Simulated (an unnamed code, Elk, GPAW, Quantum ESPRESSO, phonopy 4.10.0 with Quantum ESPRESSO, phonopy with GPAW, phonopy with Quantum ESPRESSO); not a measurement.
# SrLi3 (Pm-3m): modes at Γ in several programs

Wanted: relaxed cell and Γ modes of SrLi3 (Pm-3m), from more than one program.

Method: DFT PBE, plane waves, GBRV ultrasoft pseudopotentials (first level), in Quantum ESPRESSO 7.5.

The structure was built from a prototype and need not be the compound's stable phase.

**1. The structure**

Symmetry: Pm-3m, No. 221, cubic system. The conventional cell has a = 4.839 Å, b = 4.839 Å, c = 4.839 Å, α = 90.00°, β = 90.00°, γ = 90.00°. Sr has 12 Li at 3.42 Å nearest. Nearest to Li lie 4 Sr at 3.42 Å and 8 Li at 3.42 Å. Farther neighbours are not listed.

**2. A first look**

A cheap run with smearing and empty bands tells whether the crystal has a gap, which sets the smearing width and the k meshes later on.

This step: DFT PBE, scalar-relativistic, plane waves, PAW; PAW set soft_1 (unnamed code).

Contents of input.yaml:

```yaml
crystal:
  lattice:
    - [4.838578, 0.0, 0.0]
    - [0.0, 4.838578, 0.0]
    - [0.0, 0.0, 4.838578]
  atoms:
    - { symbol: Sr, position: [0.0, 0.0, 0.0] }
    - { symbol: Li, position: [0.0, 0.5, 0.5] }
    - { symbol: Li, position: [0.5, 0.0, 0.5] }
    - { symbol: Li, position: [0.5, 0.5, 0.0] }
kpoints:
  mp_grid: { grid: [4, 4, 4] }
hamiltonian:
  xc: pbe
  pseudopotentials: { kind: paw, paw: { folder: soft_1 } }
scf:
  occupations: { method: gaussian, width: 0.1 }
output:
  forces: true
  stress: true
  eigenvalues: true
```

Run with:

```console
$ dft run input.yaml --threads 2 --pin off --max-ram 5120MiB --backend cpu --events-out ev --progress --plain --runs-dir out
```

Numbers of over 12 decimals in the logs are rounded to 6 here.

The log of the run:

```text
Engine: dft, x86_64-unknown-linux-gnu
Pseudopotentials: kind: paw
Pseudopotential: Sr, paw, valence charge 10, recommended cutoff 420 eV (normal), soft_1/Sr.paw
Pseudopotential: Li, paw, valence charge 3, recommended cutoff 420 eV (normal), soft_1/Li.paw
Functional definition: PBE
  parameter kappa = 0.804
  parameter beta = 0.066725
  exchange = pbe_x(kappa = kappa, mu = beta*pi^2/3)
  correlation = pbe_c(beta = beta)
Crystal: 4 atoms, lattice volume = 113.280 Å³
Basis set: ecut = 420 eV, 2205 PW (Γ), exchange–correlation on 72×72×72 points (8 copies of the dense FFT grid, shifted against one another)
Bands: 14, of which v1, the nominal top of the filled ones, is band 10 counted from 1 (9 counted from 0)
Symmetry: 48 space group operations
Space group: Pm-3m (ITA 221), of the structure as read, at distance tolerance 4.8e-5 Å
k-points: 10 of 64
Non-local potential: Sr, projectors of the file, l = 0: 3, l = 1: 2, l = 2: 2
[...]
E_smearing   = -0.018378  (= −TS)
  E_closure    = 0.000000  (closes the sum)
  Σ components = -4157.814088   (vs F -4157.814088, Δ=0.00e0)
--- Forces (eV/Å), atoms counted from 1 ---
  atom   1  Sr    -0.00000000     0.00000000    -0.00000000
  atom   2  Li     0.00000000     0.00000000     0.00000000
  atom   3  Li     0.00000000    -0.00000000    -0.00000000
  atom   4  Li     0.00000000     0.00000000    -0.00000000
  max |Σ_I F_I| component: 1.66e-29 eV/Å
--- Stress (GPa, compression-positive) ---
        1.513514      -0.000000       0.000000
       -0.000000       1.513514       0.000000
        0.000000       0.000000       1.513514
  P = ⅓ Tr σ = 1.5135 GPa (15.135 kbar)
--- Band table (eV; the first three rows and the last of 10) ---
  k-point 0: bands = [... 6 lower, -15.2237, -0.5998, 3.7039, 3.7039, 4.4330, 4.4330, 4.4330, 6.3225]
  k-point 1: bands = [... 6 lower, -15.2221, -0.2167, 2.4900, 3.6967, 4.2624, 4.2624, 5.1882, 6.2556]
  k-point 2: bands = [... 6 lower, -15.2206, 0.6025, 1.2029, 3.6893, 4.0842, 4.0842, 6.3746, 6.3746]
  k-point 9: bands = [... 6 lower, -15.2497, 3.0274, 3.2228, 3.2228, 3.2228, 3.2745, 3.2745, 3.2745]
[key lines of the parts left out:]
SCF converged after 7 iterations
Free energy (F): -4157.814088 eV
Fermi energy:    2.977873 eV
```

Run time: 13 s. Hardware: 2 threads of AMD EPYC 9R14 (Zen 4), shared host; peak memory 0.34 GiB; 2.3 s of CPU time.

Worked out from the results:

| Item | Value |
| --- | --- |
| pressure | 1.514 GPa |
| volume per atom | 28.32 Å³ |
| gap on the k-mesh | 0 eV |

No gap opens on this mesh, so smearing is kept; the start stands at 1.5 GPa.

**3. Relaxing the cell, Quantum ESPRESSO PBE**

A level has its own equilibrium cell, which is sought here; levels that aren't relaxed below take the first one's cell. Plane waves with GBRV ultrasoft potentials: the basis doesn't move with the atoms and converges with the cutoff.

This step: DFT PBE, plane waves, GBRV ultrasoft pseudopotentials (Quantum ESPRESSO 7.5).

Contents of relax.py:

```python
import os
import numpy as np
from ase.io import read, write
from ase.calculators.espresso import Espresso, EspressoProfile
from ase.constraints import FixSymmetry
from ase.optimize import BFGS
from ase.filters import FrechetCellFilter

def calculator(label):
    return Espresso(profile=EspressoProfile(command='mpirun -n 2 pw.x -nk 2', pseudo_dir=os.path.abspath('pseudo')), directory=label,
                    pseudopotentials={'Sr': 'Sr.upf', 'Li': 'Li.upf'}, kpts=(10, 10, 10),
                    input_data=dict(ecutwfc=61.0, ecutrho=366.0, occupations='smearing', smearing='fd', degauss=0.00735, conv_thr=1e-10,
                                    mixing_beta=0.7, electron_maxstep=200, tprnfor=True, tstress=True))

atoms = read('POSCAR')
atoms.set_constraint(FixSymmetry(atoms, symprec=1e-3))
atoms.calc = calculator('relax')
opt = BFGS(FrechetCellFilter(atoms), trajectory='relax.traj')
if not opt.run(fmax=0.002, steps=80):
    raise RuntimeError('relaxation not converged')
print('cell', atoms.cell.cellpar().round(4), 'volume per atom', round(atoms.get_volume() / len(atoms), 4))
```

Contents of POSCAR:

```
Sr Li
 1.0000000000000000
     4.8385780000000000    0.0000000000000000    0.0000000000000000
     0.0000000000000000    4.8385780000000000    0.0000000000000000
     0.0000000000000000    0.0000000000000000    4.8385780000000000
 Sr  Li 
   1   3
Direct
  0.0000000000000000  0.0000000000000000  0.0000000000000000
  0.0000000000000000  0.5000000000000000  0.5000000000000000
  0.5000000000000000  0.0000000000000000  0.5000000000000000
  0.5000000000000000  0.5000000000000000  0.0000000000000000
```

Run with:

```console
$ python relax.py
```

The log of the run:

```text
[clock times left out]
Step          Energy          fmax
BFGS:    0    -1544.650093        0.273101
BFGS:    1    -1544.653244        0.264879
BFGS:    2    -1544.705466        0.016821
BFGS:    3    -1544.705702        0.001125
cell [ 5.0085  5.0085  5.0085 90.     90.     90.    ] volume per atom 31.4105
```

Relaxation path:

| step | energy less that of the first step (eV) | volume (Å³) |
| --- | --- | --- |
| 1 | 0.0000 | 113.28 |
| 2 | -0.0032 | 113.61 |
| 3 | -0.0554 | 124.84 |
| 4 | -0.0556 | 125.64 |

```csv
"conventional cell, symmetrised",before,after,change
a (Å),4.839,5.009,+3.5 %
b (Å),4.839,5.009,+3.5 %
c (Å),4.839,5.009,+3.5 %
volume (Å³/atom),28.32,31.41,+10.9 %
```

Final coordinates:

```cif
data_structure
_symmetry_space_group_name_H-M 'P 1'
_symmetry_Int_Tables_number 1
_cell_length_a 5.0085
_cell_length_b 5.0085
_cell_length_c 5.0085
_cell_angle_alpha 90.000
_cell_angle_beta 90.000
_cell_angle_gamma 90.000
_cell_volume 125.64
loop_
_atom_site_label
_atom_site_type_symbol
_atom_site_fract_x
_atom_site_fract_y
_atom_site_fract_z
_atom_site_occupancy
Sr1 Sr 0.00000 0.00000 0.00000 1
Li2 Li 0.00000 0.50000 0.50000 1
Li3 Li 0.50000 0.00000 0.50000 1
Li4 Li 0.50000 0.50000 0.00000 1
```

Numbers from this step:

| Item | Value |
| --- | --- |
| volume per atom | 31.41 Å³ |

The cutoff is raised for this step, since the stress converges more slowly than the forces and a low one would shrink the cell.

**4. Displaced cells, Quantum ESPRESSO PBE (own cell)**

At the zone centre all cells move alike, so single atoms of the unit cell are moved, by 0.02 Å along the few directions that symmetry leaves unlike.

Contents of forces.py:

```python
import os
import numpy as np
from ase.io import read, write
from ase.calculators.espresso import Espresso, EspressoProfile
from glob import glob

def calculator(label):
    return Espresso(profile=EspressoProfile(command='mpirun -n 2 pw.x -nk 2', pseudo_dir=os.path.abspath('pseudo')), directory=label,
                    pseudopotentials={'Sr': 'Sr.upf', 'Li': 'Li.upf'}, kpts=(10, 10, 10),
                    input_data=dict(ecutwfc=45.0, ecutrho=270.0, occupations='smearing', smearing='fd', degauss=0.00735, conv_thr=1e-10,
                                    mixing_beta=0.7, electron_maxstep=200, tprnfor=True, tstress=False))

forces = []
for name in sorted(glob('POSCAR-*')):
    atoms = read(name, format='vasp')
    atoms.calc = calculator(name.replace('POSCAR', 'disp'))
    forces.append(atoms.get_forces())
    print(name, 'energy', round(atoms.get_potential_energy(), 6), 'eV  largest force', round(float(abs(forces[-1]).max()), 5), 'eV/A', flush=True)
np.save('forces.npy', np.array(forces))
```

Contents of POSCAR:

```
Sr Li
 1.0000000000000000
     5.0085459999999999    0.0000000000000000    0.0000000000000000
     0.0000000000000000    5.0085459999999999    0.0000000000000000
     0.0000000000000000    0.0000000000000000    5.0085459999999999
 Sr  Li 
   1   3
Direct
  0.0000000000000000  0.0000000000000000  0.0000000000000000
  0.0000000000000000  0.5000000000000000  0.5000000000000000
  0.5000000000000000  0.0000000000000000  0.5000000000000000
  0.5000000000000000  0.5000000000000000  0.0000000000000000
```

Contents of displace.py:

```python
import phonopy
from phonopy.interface.calculator import read_crystal_structure, write_supercells_with_displacements

cell, info = read_crystal_structure('POSCAR', interface_mode='vasp')
ph = phonopy.Phonopy(cell, supercell_matrix=[1, 1, 1], primitive_matrix='P')
ph.generate_displacements(distance=0.02)
write_supercells_with_displacements('vasp', ph.supercell, ph.supercells_with_displacements)
ph.save('phonopy_disp.yaml')
print(len(ph.supercells_with_displacements), 'displaced supercells of', len(ph.supercell), 'atoms')
```

Run with:

```console
$ python displace.py
$ python forces.py
```

The log of the run:

```text
POSCAR-001 energy -1544.704617 eV  largest force 0.0404 eV/A
POSCAR-002 energy -1544.704879 eV  largest force 0.01966 eV/A
```

The largest force components lie between 0.020 and 0.040 eV/Å. The forces are taken at 45 Ry, well under the cutoff of the relaxation, so they carry a larger basis error.

**5. From forces to phonons, Quantum ESPRESSO PBE (own cell)**

Forces over shifts give the constants, symmetry fills in the rest, and the drift of the forces is removed so that the acoustic modes vanish at Γ.

Contents of phonons.py:

```python
import numpy as np
import phonopy

ph = phonopy.load('phonopy_disp.yaml', produce_fc=False, is_nac=False)
f = np.load('forces.npy')
ph.forces = f - f.mean(axis=1, keepdims=True)
ph.produce_force_constants()
ph.symmetrize_force_constants()
ph.run_qpoints([[0, 0, 0]])
print('THz', np.round(ph.qpoints.frequencies[0], 3))
ph.set_irreps([0, 0, 0], degeneracy_tolerance=0.05)
ph.show_irreps()
```

Run with:

```console
$ python phonons.py
```

The log of the run:

```text
THz [0.    0.    0.    0.92  0.92  0.92  6.935 6.935 6.935 7.482 7.482 7.482]

-------------------------------
  Irreducible representations
-------------------------------
q-point: [0. 0. 0.]
Point group: m-3m
Point group at q-point: m-3m

Original rotation matrices:

     1         2         3         4         5         6
 --------  --------  --------  --------  --------  --------
  1  0  0  -1  0  0   0 -1  0   0  1  0  -1  0  0   1  0  0
  0  1  0   0 -1  0   1  0  0  -1  0  0   0 -1  0   0  1  0
  0  0  1   0  0 -1   0  0  1   0  0 -1   0  0  1   0  0 -1

     7         8         9        10        11        12
 --------  --------  --------  --------  --------  --------
  0  1  0   0 -1  0   1  0  0  -1  0  0   0 -1  0   0  1  0
 -1  0  0   1  0  0   0 -1  0   0  1  0  -1  0  0   1  0  0
  0  0  1   0  0 -1   0  0 -1   0  0  1   0  0 -1   0  0  1

    13        14        15        16        17        18
 --------  --------  --------  --------  --------  --------
 -1  0  0   1  0  0   0  1  0   0 -1  0   0  0  1   0  0 -1
  0  1  0   0 -1  0   1  0  0  -1  0  0   1  0  0  -1  0  0
  0  0 -1   0  0  1   0  0 -1   0  0  1   0  1  0   0 -1  0

    19        20        21        22        23        24
 --------  --------  --------  --------  --------  --------
  0  0  1   0  0 -1   0  0  1   0  0 -1   0  0  1   0  0 -1
  0 -1  0   0  1  0  -1  0  0   1  0  0   0  1  0   0 -1  0
  1  0  0  -1  0  0   0 -1  0   0  1  0  -1  0  0   1  0  0

    25        26        27        28        29        30
 --------  --------  --------  --------  --------  --------
  0  0 -1   0  0  1   0  0 -1   0  0  1   0  0 -1   0  0  1
  1  0  0  -1  0  0   0 -1  0   0  1  0  -1  0  0   1  0  0
  0 -1  0   0  1  0  -1  0  0   1  0  0   0  1  0   0 -1  0

    31        32        33        34        35        36
 --------  --------  --------  --------  --------  --------
  0  0 -1   0  0  1   0  1  0   0 -1  0   1  0  0  -1  0  0
[...]
37        38        39        40        41        42
 --------  --------  --------  --------  --------  --------
[...]
43        44        45        46        47        48
 --------  --------  --------  --------  --------  --------
[...]
Transformation matrix:

 1.000  0.000  0.000
 0.000  1.000  0.000
 0.000  0.000  1.000

Rotation matrices after transformation matrix:

     E         i        C4        S4       C4^2       sgh
 --------  --------  --------  --------  --------  --------
[...]
C4        S4       C4^2       sgh       C2        sgd
 --------  --------  --------  --------  --------  --------
[...]
C4^2       sgh       C2        sgd       C3        S6
 --------  --------  --------  --------  --------  --------
[...]
C2        sgd       C3        S6        C4        S4
 --------  --------  --------  --------  --------  --------
[...]
C3        S6        C2        sgd       C3        S6
 --------  --------  --------  --------  --------  --------
[...]
C4        S4        C3        S6        C4        S4
 --------  --------  --------  --------  --------  --------
[...]
0  1  0   0 -1  0   0  0  1   0  0 -1   0  0  1   0  0 -1
  1  0  0  -1  0  0   1  0  0  -1  0  0   0 -1  0   0  1  0

    C3        S6        C2        sgd       C3        S6
 --------  --------  --------  --------  --------  --------
  0 -1  0   0  1  0  -1  0  0   1  0  0   0 -1  0   0  1  0
  0  0  1   0  0 -1   0  0  1   0  0 -1   0  0 -1   0  0  1
 -1  0  0   1  0  0   0  1  0   0 -1  0   1  0  0  -1  0  0

    C2        sgd       C3        S6        C4        S4
 --------  --------  --------  --------  --------  --------
 -1  0  0   1  0  0   0  1  0   0 -1  0   1  0  0  -1  0  0
  0  0 -1   0  0  1   0  0 -1   0  0  1   0  0 -1   0  0  1
  0 -1  0   0  1  0  -1  0  0   1  0  0   0  1  0   0 -1  0

Character table:

  1 (  -0.000): T1u
    ( 3,   0.0) ( 3, 180.0) ( 1,   0.0) ( 1, 180.0) ( 1, 180.0) ( 1,   0.0)
    ( 1,   0.0) ( 1, 180.0) ( 1, 180.0) ( 1,   0.0) ( 1, 180.0) ( 1,   0.0)
    ( 1, 180.0) ( 1,   0.0) ( 1, 180.0) ( 1,   0.0) ( 0,   0.0) ( 0,   0.0)
    ( 1, 180.0) ( 1,   0.0) ( 0,   0.0) ( 0,   0.0) ( 1,   0.0) ( 1, 180.0)
    ( 0,   0.0) ( 0,   0.0) ( 1, 180.0) ( 1,   0.0) ( 0,   0.0) ( 0,   0.0)
    ( 1,   0.0) ( 1, 180.0) ( 0,   0.0) ( 0,   0.0) ( 1,   0.0) ( 1, 180.0)
    ( 0,   0.0) ( 0,   0.0) ( 1, 180.0) ( 1,   0.0) ( 0,   0.0) ( 0,   0.0)
    ( 1, 180.0) ( 1,   0.0) ( 0,   0.0) ( 0,   0.0) ( 1,   0.0) ( 1, 180.0)

  4 (   0.920): T1u
    ( 3,   0.0) ( 3, 180.0) ( 1,   0.0) ( 1, 180.0) ( 1, 180.0) ( 1,   0.0)
    ( 1,   0.0) ( 1, 180.0) ( 1, 180.0) ( 1,   0.0) ( 1, 180.0) ( 1,   0.0)
    ( 1, 180.0) ( 1,   0.0) ( 1, 180.0) ( 1,   0.0) ( 0,   0.0) ( 0,   0.0)
    ( 1, 180.0) ( 1,   0.0) ( 0,   0.0) ( 0,   0.0) ( 1,   0.0) ( 1, 180.0)
    ( 0,   0.0) ( 0,   0.0) ( 1, 180.0) ( 1,   0.0) ( 0,   0.0) ( 0,   0.0)
    ( 1,   0.0) ( 1, 180.0) ( 0,   0.0) ( 0,   0.0) ( 1,   0.0) ( 1, 180.0)
    ( 0,   0.0) ( 0,   0.0) ( 1, 180.0) ( 1,   0.0) ( 0,   0.0) ( 0,   0.0)
    ( 1, 180.0) ( 1,   0.0) ( 0,   0.0) ( 0,   0.0) ( 1,   0.0) ( 1, 180.0)

  7 (   6.935): T1u
[...]
10 (   7.482): T2u
    ( 3,   0.0) ( 3, 180.0) ( 1, 180.0) ( 1,   0.0) ( 1, 180.0) ( 1,   0.0)
    ( 1, 180.0) ( 1,   0.0) ( 1, 180.0) ( 1,   0.0) ( 1,   0.0) ( 1, 180.0)
    ( 1, 180.0) ( 1,   0.0) ( 1,   0.0) ( 1, 180.0) ( 0,   0.0) ( 0,   0.0)
    ( 1,   0.0) ( 1, 180.0) ( 0,   0.0) ( 0,   0.0) ( 1, 180.0) ( 1,   0.0)
    ( 0,   0.0) ( 0,   0.0) ( 1,   0.0) ( 1, 180.0) ( 0,   0.0) ( 0,   0.0)
    ( 1, 180.0) ( 1,   0.0) ( 0,   0.0) ( 0,   0.0) ( 1, 180.0) ( 1,   0.0)
    ( 0,   0.0) ( 0,   0.0) ( 1,   0.0) ( 1, 180.0) ( 0,   0.0) ( 0,   0.0)
    ( 1,   0.0) ( 1, 180.0) ( 0,   0.0) ( 0,   0.0) ( 1, 180.0) ( 1,   0.0)
```

Worked out from the results:

```yaml
highest_optical_zone_centre_mode_no_lo_to_term: 249.6 cm⁻¹
lowest_optical_zone_centre_mode: 30.68 cm⁻¹
```

No LO-TO term; unit eigenvectors of the mass-weighted matrix. The modes at Γ (shares of kinetic energy by element, %):

| mode | frequency (cm⁻¹) | symmetry | Sr % | Li % |
| --- | --- | --- | --- | --- |
| 1 | 0.0 | T1u | 81 | 19 |
| 2 | 0.0 | T1u | 81 | 19 |
| 3 | 0.0 | T1u | 81 | 19 |
| 4 | 30.7 | T1u | 8 | 92 |
| 5 | 30.7 | T1u | 8 | 92 |
| 6 | 30.7 | T1u | 8 | 92 |
| 7 | 231.3 | T1u | 12 | 88 |
| 8 | 231.3 | T1u | 12 | 88 |
| 9 | 231.3 | T1u | 12 | 88 |
| 10 | 249.6 | T2u | 0 | 100 |
| 11 | 249.6 | T2u | 0 | 100 |
| 12 | 249.6 | T2u | 0 | 100 |

Displacements in mode 6 (30.7 cm⁻¹), the largest set to 1:
```
Sr1  0.01  0.00 -0.08
Li2 -0.13  0.00  0.01
Li3  0.00  0.05  0.01
Li4  0.00  0.00  1.00
```

Displacements in mode 10 (249.6 cm⁻¹), the largest set to 1:
```
Sr1  0.00  0.00  0.00
Li2  0.00  0.17  1.00
Li3  0.01  0.00 -1.00
Li4 -0.01 -0.17  0.00
```

The lowest optical mode at Γ lies at 31 cm⁻¹.

**6. Displaced cells, GPAW PBE**

Plane waves don't move with the atoms and converge with the cutoff; the PAW setups add fixed atomic parts.

This step: DFT PBE, scalar-relativistic, plane waves, GPAW PAW setups (GPAW 26.7.0).

Contents of forces.py:

```python
import os
import numpy as np
from ase.io import read, write
from gpaw import GPAW, PW, FermiDirac
from glob import glob
from ase.parallel import parprint, world

def calculator(label):
    return GPAW(mode=PW(650), xc='PBE', kpts={'size': (8, 8, 8), 'gamma': True}, occupations=FermiDirac(0.1),
                convergence={'forces': 1e-4, 'density': 1e-7}, maxiter=200, txt=label + '.txt')

forces = []
for name in sorted(glob('POSCAR-*')):
    atoms = read(name, format='vasp')
    atoms.calc = calculator(name.replace('POSCAR', 'disp'))
    forces.append(atoms.get_forces())
    parprint(name, 'energy', round(atoms.get_potential_energy(), 6), 'eV  largest force', round(float(abs(forces[-1]).max()), 5), 'eV/A', flush=True)
if world.rank == 0:
    np.save('forces.npy', np.array(forces))
```

POSCAR is that of step 4.

displace.py is that of step 4.

Run with:

```console
$ python displace.py
$ mpirun -n 2 gpaw python forces.py
```

The log of the run:

```text
POSCAR-001 energy -6.963375 eV  largest force 0.04098 eV/A
POSCAR-002 energy -6.963643 eV  largest force 0.01989 eV/A
```

Worked out from the results:

```
net force left over, by displaced cell : 0, 0 eV/Å
```

The largest force components lie between 0.020 and 0.041 eV/Å.

(Part 1 of 2 ends here.)

[Host names and launcher messages were left out of these logs when they were recorded.]

[Logs are printed without paths, hosts, clocks, repeated set-up lines and the standing remarks that a program may print on its own settings, such as how far it seeks lower states.]

[Hosts, paths, dates, database ids (printed as entryN), source tags and the programs' standing remarks are cut or masked in the printed files.]
